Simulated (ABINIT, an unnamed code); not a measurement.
Records of electronic-structure calculations.

## WS2 (P-6m2): from the cell to the phonon bands

The cell holds 3 atoms: 1 W and 2 S. Its edges and angles: a = 3.124 Å, b = 3.124 Å, c = 16.100 Å, α = 90.0°, β = 90.0°, γ = 120.0°. Vacuum lies along c.

```
method                                                             : DFT LDA, scalar-relativistic, plane waves, PseudoDojo norm-conserving pseudopotentials
program                                                            : ABINIT 10.8.3
settings of one run                                                : cutoff 29 Ha, 9×9×1 k-mesh, nonlocal form spherical harmonics, fixed occupations, tolvrs 1.00e-10, 3×3×1 q-mesh
notes                                                              : The program’s warnings: ASR/=0 not allowed with q/=0 => ASR reset to 0 locally 
. These are harmonic frequencies at zero temperature: anharmonic shifts and linewidths and thermal expansion are left out. Spin-orbit coupling is left out, which can matter for the heavy elements here. The sheet is repeated along c with vacuum between and no cut of the Coulomb interaction; dielectric tensors refer to the cell with its vacuum, no LO-TO term enters the bands, and the bending branch near Γ is rough. A run in a second program is left out, since it treats the direction across the vacuum otherwise.
space group after relaxation                                       : P-6m2
area per atom                                                      : 2.82 Å²
highest optical zone-centre mode (no LO-TO term)                   : 443.0 cm⁻¹
lowest optical zone-centre mode                                    : 299.7 cm⁻¹
q mesh                                                             : 3×3×1
lowest mode on the q mesh (acoustic ones at the zone centre apart) : 110.0 cm⁻¹
zero-point energy per atom                                         : 53.0 meV
heat capacity at 300 K                                             : 21.0 J/(mol atoms K)
vibrational entropy at 300 K                                       : 22.6 J/(mol atoms K)
imaginary modes on the q mesh                                      : none
```

WS2 (P-6m2) is dynamically stable on the 3×3×1 mesh; its spectrum reaches 443 cm⁻¹. At the LDA level the optical modes of WS2 (P-6m2) at the zone centre run from 300 to 443 cm⁻¹.

Wall times in the study that this comes from, which may hold more runs than are used here (LDA, WS2, 3 atoms), on shared hosts:

| program | run | k-mesh | cutoff | q-mesh | hardware | wall time |
| --- | --- | --- | --- | --- | --- | --- |
| unnamed code | SCF | 6×6×1 | 789.1 eV | – | 8 threads of AMD EPYC 9R45 (Zen 5) | 0.68 s |
| unnamed code | cell relaxation | 9×9×1 | 789.1 eV | – | 8 threads of AMD EPYC 9R45 (Zen 5) | 7.2 s |

Each time is that of one step. Some steps read the files of earlier runs, which need not all be listed here.

[Host names and launcher messages were left out of these logs when they were recorded.]

[Logs are printed without paths, hosts, clocks, repeated set-up lines and the standing remarks that a program may print on its own settings, such as how far it seeks lower states.]

[Hosts, paths, dates, database ids (printed as entryN), source tags and the programs' standing remarks are cut or masked in the printed files.]
